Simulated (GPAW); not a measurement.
**Near-edge structure at the Cu K edge of Al2Cu (I4/mmm)**

Aim: the near-edge shape at the Cu K edge of Al2Cu (I4/mmm), and what the core hole does to it.

Main program and level: GPAW 26.7.0; X-ray absorption from dipole matrix elements to empty bands, plane-wave PAW LDA.

**1. The starting structure**

The structure is tetragonal, space group I4/mmm (No. 139). Conventional cell: a = 4.061 Å, b = 4.061 Å, c = 5.702 Å, α = 90.00°, β = 90.00°, γ = 90.00°. Nearest to Cu lie 8 Al at 2.48 Å. Nearest to Al lie 4 Cu at 2.48 Å. Farther neighbours are not listed.

Coordinates:

```cif
data_structure
_symmetry_space_group_name_H-M 'P 1'
_symmetry_Int_Tables_number 1
_cell_length_a 4.0464
_cell_length_b 4.0464
_cell_length_c 4.0464
_cell_angle_alpha 119.766
_cell_angle_beta 119.766
_cell_angle_gamma 90.405
_cell_volume 47.01
loop_
_atom_site_label
_atom_site_type_symbol
_atom_site_fract_x
_atom_site_fract_y
_atom_site_fract_z
_atom_site_occupancy
Cu1 Cu 0.50000 0.50000 0.00000 1
Al2 Al 0.25000 0.75000 0.50000 1
Al3 Al 0.75000 0.25000 0.50000 1
```

**2. The field without a hole**

The ground state comes first: it tells whether the system has a gap, which decides how the excited electron is treated.

Contents of scf.py:

```python
import numpy as np
from ase import Atoms
from ase.parallel import parprint, paropen
from gpaw import GPAW, PW, FermiDirac, Mixer, MixerDif, setup_paths
from gpaw.test import gen
setup_paths.insert(0, '.')
gen('Cu', name='nch1s', xcname='LDA', corehole=(1, 0, 0), write_xml=True)
from gpaw.mpi import world
world.barrier()

atoms = Atoms('CuAl2',
    cell=[[-2.0303375, 2.0303375, 2.851094],
     [2.0303375, -2.0303375, 2.851094],
     [2.0303375, 2.0303375, -2.851094]],
    scaled_positions=[[0.5, 0.5, 0],
     [0.25, 0.75, 0.5],
     [0.75, 0.25, 0.5]],
    pbc=True)
atoms.calc = calc = GPAW(legacy_gpaw=True, mode=PW(430, force_complex_dtype=True), xc='LDA', setups={0: 'nch1s'},
    kpts={'size': (9, 9, 9), 'gamma': True}, occupations=FermiDirac(0.05),
    charge=0, mixer=Mixer(0.1, 5, 50), maxiter=150,
    convergence={'density': 0.0001, 'eigenstates': 1e-6}, txt='scf.txt')
energy = atoms.get_potential_energy() + calc.get_reference_energy()
ef = calc.get_fermi_level()
out = dict(energy=energy, fermi=ef, forces=atoms.get_forces().tolist())
parprint(f'all-electron energy {energy:.4f} eV, Fermi level {ef:.4f} eV')
ev = np.array([[calc.get_eigenvalues(k, s) for k in range(len(calc.get_ibz_k_points()))] for s in range(calc.get_number_of_spins())])
out['homo'], out['lumo'], out['counts'] = ev[ev < ef].max(), ev[ev > ef].min(), sorted(set((ev < ef).sum((0, 2)).tolist()))
out['filled'] = (ev[:, 0] < ef).sum(1).tolist()
import json
with paropen('out.json', 'w') as f:
    json.dump(out, f)
```

Started as:

```
$ OMP_NUM_THREADS=1 mpirun -n 4 gpaw python scf.py
```

Numbers of over 12 decimals in the logs are rounded to 6 here.

Output:

```text
Input parameters:
  convergence: {density: 0.0001,
                eigenstates: 1e-06}
  kpts: {gamma: True,
         size: (9, 9, 9)}
  maxiter: 150
  mixer: {backend: pulay,
          beta: 0.1,
          method: separate,
          nmaxold: 5,
          weight: 50}
  mode: {ecut: 430.0,
         force_complex_dtype: True,
         name: pw}
  occupations: {fixmagmom: False,
                name: fermi-dirac,
                width: 0.05}
  setups: {0: nch1s}

Initialize ...

[... PAW data sets ...]

Reference energy: -58107.939667  # eV

Spin-paired calculation

[... convergence settings ...]
Symmetries present (total): 16
  [... symmetry matrices ...]

729 k-points: 9 x 9 x 9 Monkhorst-Pack grid
75 k-points in the irreducible part of the Brillouin zone
       k-points in crystal coordinates                weights
   0:     0.00000000    0.00000000    0.00000000          1/729
   1:     0.11111111   -0.11111111    0.00000000          4/729
   2:     0.11111111   -0.11111111    0.11111111          4/729
   3:     0.11111111    0.00000000    0.00000000          8/729
   4:     0.11111111    0.11111111   -0.11111111          2/729
   5:     0.22222222   -0.22222222    0.00000000          4/729
   6:     0.22222222   -0.22222222    0.11111111          8/729
   7:     0.22222222   -0.22222222    0.22222222          4/729
   8:     0.22222222   -0.11111111    0.00000000         16/729
   9:     0.22222222   -0.11111111    0.11111111          8/729
          ...
  74:     0.44444444    0.44444444    0.44444444          8/729

Wave functions: Plane wave expansion
  Cutoff energy: 430.000 eV
  Number of coefficients (min, max): 937, 966
  Pulay-stress correction: 0.000000 eV/Ang^3 (de/decut=0.000000)
  Using FFTW library
  Wavefunction extrapolation:
    Improved wavefunction reuse through dual PAW basis

Occupation numbers: Fermi-Dirac:
  width: 0.0500  # eV

Eigensolver
   Davidson(niter=2)

Densities:
  Coarse grid: 20*20*20 grid
  Fine grid: 40*40*40 grid
  Total Charge: 0.000000

Density mixing:
  Method: separate
  Backend: pulay
  Linear mixing parameter: 0.1
  old densities: 5
  Width of damping distribution: 1.1
  Damping of long wavelength oscillations: 50

[... Hamiltonian set-up ...]
Number of atoms: 3
Number of atomic orbitals: 17
Number of bands in calculation: 15
Number of valence electrons: 17
Bands to converge: occupied

... initialized

Initializing position-dependent things.

Density initialized from atomic densities
Creating initial wave functions:
  15 bands from LCAO basis set

       Cu
         Al
            Al

Atomic positions and initial magnetic moments

Positions:
   0 Cu     0.000000    0.000000    2.851094    ( 0.0000,  0.0000,  0.0000)
   1 Al     2.030337    0.000000    1.425547    ( 0.0000,  0.0000,  0.0000)
   2 Al     0.000000    2.030337    1.425547    ( 0.0000,  0.0000,  0.0000)

Unit cell:
           periodic     x           y           z      points  spacing
  1. axis:    yes   -2.030337    2.030337    2.851094    20     0.1654
  2. axis:    yes    2.030337   -2.030337    2.851094    20     0.1654
  3. axis:    yes    2.030337    2.030337   -2.851094    20     0.1436

  Lengths:   4.046391   4.046391   4.046391
  Angles:  119.766311 119.766311  90.405241

Effective grid spacing dv^(1/3) = 0.1805

iter:   1   -16.237637
iter:   2   -13.878951   -0.93  -0.95
iter:   3   -13.673122   -1.41  -1.12
iter:   4   -13.608934   -1.93  -1.22
iter:   5   -13.574049   -2.24  -1.61
iter:   6   -13.629068   -2.05  -2.04
iter:   7   -13.571372   -1.81  -1.96
iter:   8   -13.569765   -4.07  -2.60
iter:   9   -13.578824   -2.52  -2.67
iter:  10   -13.568236   -2.86  -2.37
iter:  11   -13.568073   -4.92  -3.30
iter:  12   -13.568077c  -5.70  -4.12c
iter:  13   -13.568077c  -7.23c -3.97
iter:  14   -13.568072c  -6.15c -3.98
iter:  15   -13.568072c  -7.86c -5.02c

Converged after 15 iterations.

Dipole moment: (-0.000000, -0.000000, 0.000000) |e|*Ang

Energy contributions relative to reference atoms: (reference = -58107.939667)

Kinetic:         -8.258014
Potential:       +8.298235
External:        +0.000000
XC:             -13.725618
Entropy (-ST):   -0.012924
Local:           +0.123787
SIC:             +0.000000
--------------------------
Free energy:    -13.574534
Extrapolated:   -13.568072

Showing only first 2 kpts
 Kpt  Band  Eigenvalues  Occupancy
  0     6      9.35354    0.00000
  0     7      9.35354    0.00000
  0     8      9.36368    0.00000
  0     9      9.40567    0.00000

  1     6      7.61655    0.00000
  1     7      7.67584    0.00000
  1     8      8.49720    0.00000
  1     9      8.56602    0.00000

Fermi level: 6.43684

No gap
No difference between direct/indirect transitions

Forces in eV/Ang:
  0 Cu    0.00000    0.00000    0.00000
  1 Al    0.00000    0.00000    0.00000
  2 Al    0.00000    0.00000    0.00000
Scalar-relativistic atomic LDA calculation for Cu (Copper, Z=29)
Core hole in 1s state (1s occupation: 2.0)
600 radial gridpoints.
|------------------------------------------------|
|------------------------------------------------|
[... the atom generator's iteration count ...]

Energy contributions:
-------------------------
Kinetic:    +1675.285700
XC:           -64.895881
Potential:  -3262.312180
-------------------------
Total:      -1651.922361

state      eigenvalue         ekin         rmax
-----------------------------------------------
1s^2.0 :  -324.467727   418.664247        0.034
2s^2.0 :   -38.956231    78.634526        0.197
2p^6.0 :   -33.679353    76.825479        0.158
3s^2.0 :    -4.193271    17.288793        0.614
3p^6.0 :    -2.647366    15.189343        0.619
3d^10.0:    -0.195673     9.285239        0.600
4s^1.0 :    -0.178486     1.169252        2.257
4p^0.0 :    -0.028757     0.396770        3.504
-----------------------------------------------
(units: Bohr and Hartree)

Generating PAW setup
Kinetic energy of the core from tauc = 1596.294566
Cutoffs:
rc(s)=2.200
rc(p)=2.200
rc(d)=2.000
rc(vbar)=1.800
rc(comp)=2.000
rc(nct)=2.200

Kinetic energy of the core states: 1581.264061
Charge: 0.0
Core electrons: 18.0
Valence electrons: 11.0
Pseudo-core charge: 0.387458
Shape function alpha=2.500
Pseudo-electron charge 4.216968
state    eigenvalue         norm
--------------------------------
4s(1) :    -0.178486     1.057125
*s    :     0.821514
4p(0) :    -0.028757     1.001617
*p    :     0.971243
3d(10):    -0.195673     0.277238
*d    :     0.804327
--------------------------------

Diagonalizing with gridspacing h=0.050

state   all-electron     PAW
-------------------------------
4s:      -0.178486    -0.178572
4p:      -0.028757    -0.028678
3d:      -0.195673    -0.196155
*f:                    0.071609
-------------------------------
all-electron energy -58121.5077 eV, Fermi level 6.4368 eV
```

The job ended after 8.7 s (4 MPI ranks of Intel Xeon Platinum 8488C (Sapphire Rapids), shared host; peak memory 0.17 GiB; 33 s of CPU time).

The mesh shows no gap, so the system is treated as a metal and the core electron is put at the Fermi level (neutral cell).

**3. Spectrum without a core hole, Cu atom 1**

This cheap baseline ignores the attraction of the hole: it shows the absorber's empty states as they are in the ground state. The data set with a hole of occupation 0 only carries the core orbital.

The absorber has 8 Al at 2.48 Å (cubic, site symmetry 4/mmm).

Contents of xas.py:

```python
import numpy as np
from ase import Atoms
from ase.parallel import parprint, paropen
from gpaw import GPAW, PW, FermiDirac, Mixer, MixerDif, setup_paths
from gpaw.test import gen
setup_paths.insert(0, '.')
gen('Cu', name='nch1s', xcname='LDA', corehole=(1, 0, 0), write_xml=True)
from gpaw.mpi import world
world.barrier()

atoms = Atoms('CuAl2',
    cell=[[-2.0303375, 2.0303375, 2.851094],
     [2.0303375, -2.0303375, 2.851094],
     [2.0303375, 2.0303375, -2.851094]],
    scaled_positions=[[0.5, 0.5, 0],
     [0.25, 0.75, 0.5],
     [0.75, 0.25, 0.5]],
    pbc=True)
atoms.calc = calc = GPAW(legacy_gpaw=True, mode=PW(430, force_complex_dtype=True), xc='LDA', setups={0: 'nch1s'},
    kpts={'size': (12, 12, 12), 'gamma': True}, occupations=FermiDirac(0.1),
    charge=0, mixer=Mixer(0.1, 5, 50), maxiter=150,
    convergence={'density': 0.0001, 'eigenstates': 1e-6}, txt='scf.txt')
energy = atoms.get_potential_energy() + calc.get_reference_energy()
ef = calc.get_fermi_level()
out = dict(energy=energy, fermi=ef, forces=atoms.get_forces().tolist())
parprint(f'all-electron energy {energy:.4f} eV, Fermi level {ef:.4f} eV')
ev = np.array([[calc.get_eigenvalues(k, s) for k in range(len(calc.get_ibz_k_points()))] for s in range(calc.get_number_of_spins())])
out['homo'], out['lumo'], out['counts'] = ev[ev < ef].max(), ev[ev > ef].min(), sorted(set((ev < ef).sum((0, 2)).tolist()))
out['filled'] = (ev[:, 0] < ef).sum(1).tolist()

from ase.units import Ha
from gpaw.xas import dipole_matrix_elements
nb = int(calc.get_number_of_electrons() / 2) + 31
top = nb
nscf = calc.fixed_density(kpts={'size': (9, 9, 9), 'gamma': True},
    convergence={'eigenstates': 1.0}, txt='nscf.txt')
nscf.diagonalize_full_hamiltonian(nbands=nb)
cell = atoms.cell.array
ops = [cell.T @ U.T @ np.linalg.inv(cell.T) for U in nscf.wfs.kd.symmetry.op_scc]
E = np.arange(-25, 34, 0.1)
fwhm = np.interp(E, [4, 25], [1.55, 3.5])
Y, X, zero, highest = 0, 0, 1e9, 1e9
for spin in range(nscf.get_number_of_spins()):
    wfs = nscf.wfs
    mine = wfs.bd.get_slice()  # this rank's bands
    A = dipole_matrix_elements(wfs.setups[0])
    eps = np.zeros((wfs.kd.nibzkpts, nb))
    d = np.zeros((3, A.shape[1], wfs.kd.nibzkpts, nb), complex)
    for kpt in wfs.kpt_u:
        if kpt.s == spin and 0 in kpt.P_ani:
            eps[kpt.k, mine] = kpt.eps_n * Ha
            d[:, :, kpt.k, mine] = (kpt.weight * wfs.nspins / 2) ** 0.5 * np.inner(A, kpt.P_ani[0])
    world.sum(eps)
    world.sum(d)
    T = np.einsum('amkn,bmkn->abkn', d, d.conj()).real
    T = sum(np.einsum('ai,ijkn,bj->abkn', R, T, R) for R in ops) / len(ops)
    empty = eps > ef
    zero, highest = min(zero, eps[empty].min()), min(highest, eps[:, top - 1].min())
    lines = [(eps, T, empty)] if spin == 0 else lines + [(eps, T, empty)]
for eps, T, empty in lines:
    f = np.einsum('aakn->akn', T).reshape(3, -1)
    x = eps.ravel() - zero
    w = np.interp(x, E, fwhm) / 2.35482
    g = np.exp(-0.5 * ((E[:, None] - x) / w) ** 2) / (w * (2 * np.pi) ** 0.5)
    Y = Y + (f * empty.ravel()) @ g.T
    X = X + (f * ~empty.ravel()) @ g.T
out.update(E=E.round(2).tolist(), xas=Y.tolist(), xes=X.tolist(), zero=zero, valid=highest - zero, nk=len(eps), nb=nb)
for i in range(0, len(E), 10):
    parprint(f'{E[i]:7.2f}', *(f'{v:10.3e}' for v in Y[:, i]))
import json
with paropen('out.json', 'w') as f:
    json.dump(out, f)
```

Started as:

```
$ OMP_NUM_THREADS=1 mpirun -n 4 gpaw python xas.py
```

Output:

```text
Input parameters:
  convergence: {density: 0.0001,
                eigenstates: 1e-06}
  kpts: {gamma: True,
         size: (12, 12, 12)}
  maxiter: 150
  mixer: {backend: pulay,
          beta: 0.1,
          method: separate,
          nmaxold: 5,
          weight: 50}
  mode: {ecut: 430.0,
         force_complex_dtype: True,
         name: pw}
  occupations: {fixmagmom: False,
                name: fermi-dirac,
[...]
*d    :     0.804327
--------------------------------

Diagonalizing with gridspacing h=0.050

state   all-electron     PAW
-------------------------------
4s:      -0.178486    -0.178572
4p:      -0.028757    -0.028678
3d:      -0.195673    -0.196155
*f:                    0.071609
-------------------------------
all-electron energy -58121.5194 eV, Fermi level 6.4486 eV
[...]
32.00  1.562e-07  1.562e-07  1.591e-07
  33.00  1.266e-07  1.266e-07  1.275e-07
[key lines of the parts left out:]
Converged after 14 iterations.
Dipole moment: (-0.000000, -0.000000, 0.000000) |e|*Ang
Free energy:    -13.594059
Fermi level: 6.44863
```

Run time: 37 s. Hardware: 4 MPI ranks; peak memory 0.32 GiB.

The Cu K spectrum, Cu atom 1, no core hole (energy from the lowest empty level; intensity scaled to a mean of 1 over the first 20 eV; polarised curves are means over the symmetry-equivalent atoms):

| E (eV) | isotropic | ε ⊥ c | ε ∥ c |
| --- | --- | --- | --- |
| -2.0 | 0.00 | 0.00 | 0.00 |
| -1.0 | 0.06 | 0.06 | 0.07 |
| 0.0 | 0.43 | 0.41 | 0.47 |
| 1.0 | 0.64 | 0.63 | 0.66 |
| 2.0 | 0.50 | 0.50 | 0.51 |
| 3.0 | 0.47 | 0.47 | 0.47 |
| 4.0 | 0.62 | 0.62 | 0.62 |
| 5.0 | 0.69 | 0.69 | 0.69 |
| 6.0 | 0.79 | 0.80 | 0.78 |
| 7.0 | 0.91 | 0.92 | 0.91 |
| 8.0 | 1.00 | 1.00 | 0.99 |
| 9.0 | 1.17 | 1.18 | 1.17 |
| 10.0 | 1.19 | 1.20 | 1.19 |
| 11.0 | 1.12 | 1.11 | 1.12 |
| 12.0 | 1.07 | 1.06 | 1.09 |
| 13.0 | 1.05 | 1.04 | 1.07 |
| 14.0 | 1.03 | 1.03 | 1.04 |
| 15.0 | 1.11 | 1.11 | 1.11 |
| 16.0 | 1.24 | 1.24 | 1.24 |
| 17.0 | 1.39 | 1.39 | 1.39 |
| 18.0 | 1.50 | 1.50 | 1.50 |
| 19.0 | 1.50 | 1.50 | 1.51 |
| 20.0 | 1.46 | 1.46 | 1.45 |
| 21.0 | 1.46 | 1.46 | 1.45 |
| 22.0 | 1.51 | 1.51 | 1.50 |
| 23.0 | 1.54 | 1.55 | 1.54 |
| 24.0 | 1.60 | 1.60 | 1.59 |
| 25.0 | 1.76 | 1.76 | 1.75 |
| 26.0 | 2.03 | 2.04 | 2.01 |
| 27.0 | 2.24 | 2.25 | 2.23 |
| 28.0 | 2.24 | 2.23 | 2.24 |
| 29.0 | 1.99 | 1.98 | 2.02 |
| 30.0 | 1.64 | 1.63 | 1.68 |
| 31.0 | 1.34 | 1.33 | 1.37 |

Main maxima below 30 eV (height): 0.8 eV (0.65), 9.6 eV (1.20), 18.4 eV (1.52) and 27.4 eV (2.27). A K edge sees empty p states on the absorber.

The same matrix elements for filled bands give the Cu K emission of Cu atom 1 (ground-state approximation; energy from the lowest empty level, largest value 1):

| E (eV) | emission |
| --- | --- |
| -24.00 | 0.00 |
| -23.25 | 0.00 |
| -22.50 | 0.00 |
| -21.75 | 0.00 |
| -21.00 | 0.00 |
| -20.25 | 0.00 |
| -19.50 | 0.00 |
| -18.75 | 0.00 |
| -18.00 | 0.00 |
| -17.25 | 0.00 |
| -16.50 | 0.00 |
| -15.75 | 0.00 |
| -15.00 | 0.00 |
| -14.25 | 0.00 |
| -13.50 | 0.00 |
| -12.75 | 0.00 |
| -12.00 | 0.00 |
| -11.25 | 0.00 |
| -10.50 | 0.00 |
| -9.75 | 0.02 |
| -9.00 | 0.05 |
| -8.25 | 0.08 |
| -7.50 | 0.13 |
| -6.75 | 0.22 |
| -6.00 | 0.34 |
| -5.25 | 0.33 |
| -4.50 | 0.28 |
| -3.75 | 0.37 |
| -3.00 | 0.56 |
| -2.25 | 0.82 |
| -1.50 | 0.99 |
| -0.75 | 0.91 |
| 0.00 | 0.55 |
| 0.75 | 0.15 |
| 1.50 | 0.02 |
| 2.25 | 0.00 |
| 3.00 | 0.00 |

Emission maxima: -5.8 eV (0.36) and -1.4 eV (1.00).

**4. Supercell without a hole, the energy reference**

The photon energy needs a difference of total energies, so the cell and mesh of the coming hole run are first run without a hole.

Changes to scf.py since step 2:

```diff
@@ -10,12 +10,21 @@
 
-atoms = Atoms('CuAl2',
-    cell=[[-2.0303375, 2.0303375, 2.851094],
-     [2.0303375, -2.0303375, 2.851094],
-     [2.0303375, 2.0303375, -2.851094]],
-    scaled_positions=[[0.5, 0.5, 0],
+atoms = Atoms('Cu4Al8',
+    cell=[[4.060675, -4.060675, 0],
+     [-4.060675, -4.060675, 0],
+     [-4.060675, 0, -5.702188]],
+    scaled_positions=[[0.75, 0.25, 0.5],
      [0.25, 0.75, 0.5],
-     [0.75, 0.25, 0.5]],
+     [0, 0.5, 0],
+     [0.5, 0, 0],
+     [0.125, 0.875, 0.75],
+     [0.625, 0.375, 0.75],
+     [0.375, 0.125, 0.25],
+     [0.875, 0.625, 0.25],
+     [0.625, 0.875, 0.75],
+     [0.125, 0.375, 0.75],
+     [0.875, 0.125, 0.25],
+     [0.375, 0.625, 0.25]],
     pbc=True)
 atoms.calc = calc = GPAW(legacy_gpaw=True, mode=PW(430, force_complex_dtype=True), xc='LDA', setups={0: 'nch1s'},
-    kpts={'size': (9, 9, 9), 'gamma': True}, occupations=FermiDirac(0.05),
+    kpts={'size': (5, 5, 5), 'gamma': True}, occupations=FermiDirac(0.1),
     charge=0, mixer=Mixer(0.1, 5, 50), maxiter=150,
```

Started as:

```
$ OMP_NUM_THREADS=1 mpirun -n 4 gpaw python scf.py
```

Output:

```text
Input parameters:
  convergence: {density: 0.0001,
                eigenstates: 1e-06}
  kpts: {gamma: True,
         size: (5, 5, 5)}
  maxiter: 150
  mixer: {backend: pulay,
          beta: 0.1,
          method: separate,
          nmaxold: 5,
          weight: 50}
  mode: {ecut: 430.0,
         force_complex_dtype: True,
         name: pw}
  occupations: {fixmagmom: False,
                name: fermi-dirac,
[...]
warnings.warn(
<dir> UserWarning: Using symmetrized grid: (35,35,35).

  warnings.warn('Using symmetrized grid: ({},{},{}).\n'.format(*N_c))
<dir> UserWarning: Using symmetrized grid: (35,35,35).

  warnings.warn('Using symmetrized grid: ({},{},{}).\n'.format(*N_c))
<dir> UserWarning: Using symmetrized grid: (35,35,35).

  warnings.warn('Using symmetrized grid: ({},{},{}).\n'.format(*N_c))
all-electron energy -232486.0482 eV, Fermi level 6.3747 eV
[key lines of the parts left out:]
Converged after 12 iterations.
Dipole moment: (-0.000000, 0.000000, 0.000000) |e|*Ang
Free energy:    -54.357274
Fermi level: 6.37474
```

Wall time 24 s (4 MPI ranks); peak memory 0.28 GiB; 93 s of CPU time.

Reference energy: -232486.048 eV with the cores included.

(Continued in part 2 of 3.)

[Banner, clock and machine lines of the logs are left out without a mark of their own.]

[Logs are printed without paths, hosts, clocks, repeated set-up lines and the standing remarks that a program may print on its own settings, such as how far it seeks lower states.]

[Hosts, paths, dates, database ids (printed as entryN), source tags and the programs' standing remarks are cut or masked in the printed files.]

[Lists of maxima count a maximum above −3 eV only where it reaches 4 % of the highest in the window and stands out from its surroundings by 2 % of it (1.5 % where it reaches 55 %); shoulders and weaker maxima are passed over, and of the rest the first, up to two pre-edge ones and the few strongest are named.]
